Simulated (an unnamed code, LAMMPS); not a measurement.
# A ladder of settings on glassy 29TiO2-71Al2O3 (mol %) (137 atoms), part 4 of 4

Aim: see how far forces, energy, pressure and gap of glassy 29TiO2-71Al2O3 (mol %) (137 atoms) move when the settings change, and what each change costs. A setting counts as converged where the r.m.s. difference of forces stays under 1 % of the r.m.s. force.

unnamed code; Kohn-Sham DFT, PBE, PAW (set soft_2), plane waves.

The cell: 9 Ti, 44 Al and 84 O. The quench rate of 100 K/ps is many orders above laboratory rates. The starting topology of bonds comes from the classical model. Only the Γ point is sampled in the main run, in a cell whose shortest periodic width is 11 Å.

So far, gap on the k-mesh (eV): step 13 (what the reference run shows) 2.22.

## Step 14: Structure statistics

Bonds and neighbours are counted at the geometry of the runs.

Density 3.38 g/cm³, 10.62 Å³ an atom.

g(r), total and by pair (bins of 0.2 Å):

| r (Å) | total | O-O | O-Al | O-Ti | Al-Al | Al-Ti | Ti-Ti |
| --- | --- | --- | --- | --- | --- | --- | --- |
| 1.60 | 0.53 | 0.00 | 1.34 | 0.00 | 0.00 | 0.00 | 0.00 |
| 1.80 | 3.04 | 0.00 | 6.48 | 6.06 | 0.00 | 0.00 | 0.00 |
| 2.00 | 0.66 | 0.00 | 1.17 | 2.50 | 0.00 | 0.00 | 0.00 |
| 2.20 | 0.22 | 0.00 | 0.36 | 0.95 | 0.00 | 0.00 | 0.00 |
| 2.40 | 0.23 | 0.41 | 0.13 | 0.28 | 0.00 | 0.00 | 0.00 |
| 2.60 | 1.06 | 2.36 | 0.16 | 0.22 | 0.85 | 0.00 | 0.00 |
| 2.80 | 1.53 | 3.16 | 0.38 | 0.10 | 1.49 | 0.73 | 0.00 |
| 3.00 | 1.31 | 2.11 | 0.54 | 0.25 | 2.30 | 0.98 | 1.61 |
| 3.20 | 1.18 | 0.92 | 0.94 | 0.30 | 3.30 | 2.15 | 2.84 |
| 3.40 | 0.95 | 0.63 | 1.00 | 0.66 | 1.08 | 3.54 | 1.19 |
| 3.60 | 0.83 | 0.44 | 1.12 | 1.34 | 0.56 | 1.14 | 2.21 |
| 3.80 | 0.81 | 0.42 | 1.17 | 1.27 | 0.58 | 0.69 | 0.95 |
| 4.00 | 1.03 | 0.60 | 1.53 | 1.40 | 0.64 | 0.55 | 0.00 |
| 4.20 | 1.01 | 0.64 | 1.36 | 1.43 | 0.75 | 0.84 | 0.78 |
| 4.40 | 1.04 | 0.73 | 1.43 | 1.34 | 0.71 | 0.46 | 0.00 |
| 4.60 | 1.14 | 1.20 | 1.11 | 1.51 | 0.78 | 1.11 | 0.00 |
| 4.80 | 0.97 | 1.33 | 0.74 | 0.73 | 0.83 | 0.70 | 1.85 |
| 5.00 | 0.89 | 1.18 | 0.60 | 0.77 | 1.08 | 0.70 | 1.12 |
| 5.20 | 1.12 | 1.66 | 0.64 | 0.76 | 1.35 | 1.03 | 0.00 |
| 5.40 | 1.06 | 1.21 | 0.93 | 0.63 | 1.15 | 1.65 | 0.98 |
| 5.60 | 0.98 | 1.08 | 0.84 | 0.88 | 1.21 | 0.88 | 2.28 |

Bonds by pair of elements; cutoffs follow the first minimum of g(r), held within bounds set by covalent radii, and pairs that aren't listed don't count as bonded:

| pair A-B | cutoff (Å) | bonds | mean length (Å) | spread (Å) | shortest (Å) | B about A | A about B |
| --- | --- | --- | --- | --- | --- | --- | --- |
| O-Al | 2.49 | 201 | 1.84 | 0.158 | 1.61 | 2.39 | 4.57 |
| O-Ti | 2.64 | 48 | 1.95 | 0.187 | 1.72 | 0.571 | 5.33 |

How many atoms have how many bonded neighbours:

| element | mean | 2 | 3 | 4 | 5 | 6 |
| --- | --- | --- | --- | --- | --- | --- |
| Al | 4.57 | 0 | 0 | 24 | 15 | 5 |
| O | 2.96 | 13 | 61 | 10 | 0 | 0 |
| Ti | 5.33 | 0 | 0 | 1 | 4 | 4 |

Bond angles (no mean is given where the spread exceeds 20°):

| angle | count | mean (°) | spread (°) |
| --- | --- | --- | --- |
| O-Al-O | 369 | - | - |
| Al-O-Al | 171 | 115 | 18 |
| O-Ti-O | 106 | - | - |
| Al-O-Ti | 77 | - | - |
| Ti-O-Ti | 8 | - | - |

Oxygen atoms by the number of network formers (Si, P, Ge, B, Al, As, Ga) bound to them:

| network formers bound to O | O atoms | per cent |
| --- | --- | --- |
| 0 | 1 | 1.2 |
| 1 | 14 | 16.7 |
| 2 | 24 | 28.6 |
| 3 | 41 | 48.8 |
| 4 | 4 | 4.8 |

Network units: each former by its oxygen neighbours and how many of them bridge to another former:

| former | O neighbours | bridging O | atoms |
| --- | --- | --- | --- |
| Al | 4 | 2 | 2 |
| Al | 4 | 3 | 6 |
| Al | 4 | 4 | 16 |
| Al | 5 | 4 | 3 |
| Al | 5 | 5 | 12 |
| Al | 6 | 5 | 1 |
| Al | 6 | 6 | 4 |

Bond length by coordination (bonds to H left out):

| element | coordination | atoms | mean bond length (Å) |
| --- | --- | --- | --- |
| Al | 4 | 24 | 1.76 |
| Al | 5 | 15 | 1.89 |
| Al | 6 | 5 | 1.97 |
| O | 2 | 13 | 1.74 |
| O | 3 | 61 | 1.84 |
| O | 4 | 10 | 2.01 |
| Ti | 4 | 1 | 1.82 |
| Ti | 5 | 4 | 1.91 |
| Ti | 6 | 4 | 2.00 |

Rings of the network by King's shortest-path rule, up to 12 atoms, one path for each pair of neighbours; H, halogens, alkali and alkaline-earth atoms are left out, and the last column divides by all other atoms, bonded or not:

| ring size (atoms) | rings | per network atom |
| --- | --- | --- |
| 4 | 38 | 0.277 |
| 6 | 83 | 0.606 |
| 8 | 135 | 0.985 |
| 10 | 40 | 0.292 |
| 12 | 2 | 0.015 |

For some of the pairs, g(r) has its first main peak near 2.7 Å (O-O), 1.8 Å (O-Al), 1.8 Å (O-Ti), 3.1 Å (Al-Al) and 3.4 Å (Al-Ti). Counting bonds as in the table, 55 % of Al atoms have 4, 73 % of O atoms have 3 and 44 % of Ti atoms have 5 and as many 6 bonded neighbours. Counting bonds to Al alone, not to Ti, 29 % of the oxygens join two of these atoms and 17 % one; 49 % join three; 5 % join four; 1 % join none. The commonest Al unit has 4 oxygens, 4 of them shared with other formers (16 of 44 atoms). Rings of 8 atoms are the most common (45 % of those counted); sizes run from 4 to 12, where the search stops.

The surroundings of O112, which has 2 bonded neighbours where the commonest count for O is 3, nearest first, numbered as they follow in the input and with coordinates relative to it.

| atom | x | y | z | distance (Å) | bonds | Löwdin charge (e) | Fx | Fy | Fz (eV/Å) |
| --- | --- | --- | --- | --- | --- | --- | --- | --- | --- |
| O112 | 0.00 | 0.00 | 0.00 | 0.00 | 2 | -0.75 | -0.36 | 0.56 | -0.38 |
| Al32 | -1.66 | 0.29 | -0.46 | 1.75 | 5 | 1.30 | 1.27 | -1.98 | 0.82 |
| Ti9 | 1.36 | -1.23 | 0.37 | 1.87 | 6 | 1.39 | 0.10 | 0.08 | 2.20 |
| O69 | -0.64 | -2.20 | 1.17 | 2.58 | 3 | -0.68 | 0.32 | -0.28 | -1.04 |
| Ti2 | -0.81 | -0.90 | 2.36 | 2.65 | 4 | 1.40 | -0.75 | 1.03 | 0.19 |
| O115 | 0.97 | -0.58 | 2.41 | 2.66 | 3 | -0.68 | 1.18 | 0.40 | 1.18 |
| O106 | 1.49 | -1.89 | -1.24 | 2.71 | 2 | -0.68 | 0.21 | -0.50 | -0.92 |
| O126 | -1.90 | 0.51 | 1.90 | 2.74 | 3 | -0.72 | 0.39 | -2.23 | -1.57 |
| O108 | -1.84 | 0.18 | -2.31 | 2.95 | 3 | -0.83 | -0.10 | 0.24 | 0.92 |
| O91 | 1.46 | 2.43 | -1.03 | 3.02 | 2 | -0.51 | 0.30 | -0.66 | 0.99 |
| O122 | 2.99 | -0.15 | 0.53 | 3.04 | 3 | -0.69 | -0.60 | 0.07 | -0.29 |
| Ti5 | 2.58 | 1.74 | 0.15 | 3.11 | 5 | 1.42 | 0.55 | -0.86 | 0.43 |
| O56 | -2.59 | 1.73 | -0.37 | 3.14 | 3 | -0.86 | 1.14 | 1.60 | 0.44 |
| O54 | -3.01 | -0.95 | -0.13 | 3.16 | 3 | -0.83 | 0.10 | 2.00 | 0.55 |

The column of bonds counts only the pairs O-Al within 2.49 Å, O-Ti within 2.64 Å; other neighbours, such as metal atoms beside each other in a compound, aren't counted, and periodic images can show an atom twice.

## Step 15: What came out

* free energy per atom: -685.9946 eV/atom
* pressure: 10.85 GPa
* r.m.s. force component: 1.056 eV/Å
* gap (highest filled to lowest empty level): 2.22 eV
* wall time of the 9 DFT runs: 29 min

In words: Tightening the reference moves its forces by 0.071 % with a cutoff of 500 eV and 0.37 % with the k-mesh 2×2×2, within the tolerance. Of the other numerical variants, support functions low (0.10 %) stays within 1 % of the reference; cutoff 350 eV (1.1 %) lies over 1 %. Among the changes of functional, dispersion, potentials or spin set against this reference, functional HSE06 moves the forces most, by 119 meV/Å r.m.s. (11 %). At 137 atoms the run with support functions low takes roughly 5.1 times the time of plane waves (whose run also made extra analyses, so the like-for-like ratio is larger), in 16 SCF cycles against 11. Differences between support functions and plane waves include what basis error the plane-wave run still has. The gap changes by +1.73 eV with HSE06.

Between filled and empty levels lie 2.22 eV (at Γ alone); a semilocal functional tends to put such gaps too low. In a disordered cell it changes from sample to sample, and tail or defect levels can set it. Counting bonds as in the table, 55 % of Al atoms have 4, 73 % of O atoms have 3 and 44 % of Ti atoms have 5 and as many 6 bonded neighbours.

Caveats: The force components of 1.1 eV/Å r.m.s. come partly from thermal motion and partly from the difference between the classical potential and DFT. The classical run held zero pressure, yet DFT finds 11 GPa in this frame, which points to a density or bond lengths far off those of this functional.

Wall times in the study that this comes from, which may hold more runs than are used here (Ti9Al44O84, 137 atoms), on shared hosts:

| program | run | level | k-mesh | cutoff | hardware | wall time |
| --- | --- | --- | --- | --- | --- | --- |
| unnamed code | SCF and DOS | PBE | 1×1×1 | 420 eV | 8 threads of Arm Neoverse N1 | 46 s |
| unnamed code | SCF and DOS | PBE | 2×2×2 | 420 eV | 8 threads of Arm Neoverse N1 | 8 min |
| unnamed code | SCF and DOS | HSE06 | 1×1×1 | 420 eV | 8 threads of Arm Neoverse N1 | 11 min |
| unnamed code | SCF and DOS | r2SCAN+rVV10 | 1×1×1 | 500 eV | 8 threads of Arm Neoverse N1 | 2.8 min |
| unnamed code | SCF and DOS | LDA | 1×1×1 | 420 eV | 8 threads of Arm Neoverse N1 | 35 s |
| unnamed code | SCF and DOS | PBE, low-accuracy support functions | 1×1×1 | 420 eV | 8 threads of Arm Neoverse N1 | 3.9 min |
| unnamed code | SCF and DOS | PBE | 1×1×1 | 350 eV | 8 threads of Arm Neoverse N1 | 29 s |
| unnamed code | SCF and DOS | BLYP | 1×1×1 | 420 eV | 8 threads of Arm Neoverse N1 | 37 s |
| unnamed code | SCF and DOS | PBE | 1×1×1 | 500 eV | 8 threads of Arm Neoverse N1 | 45 s |

[Hosts, paths, dates, database ids (printed as entryN), source tags and the programs' standing remarks are cut or masked in the printed files.]
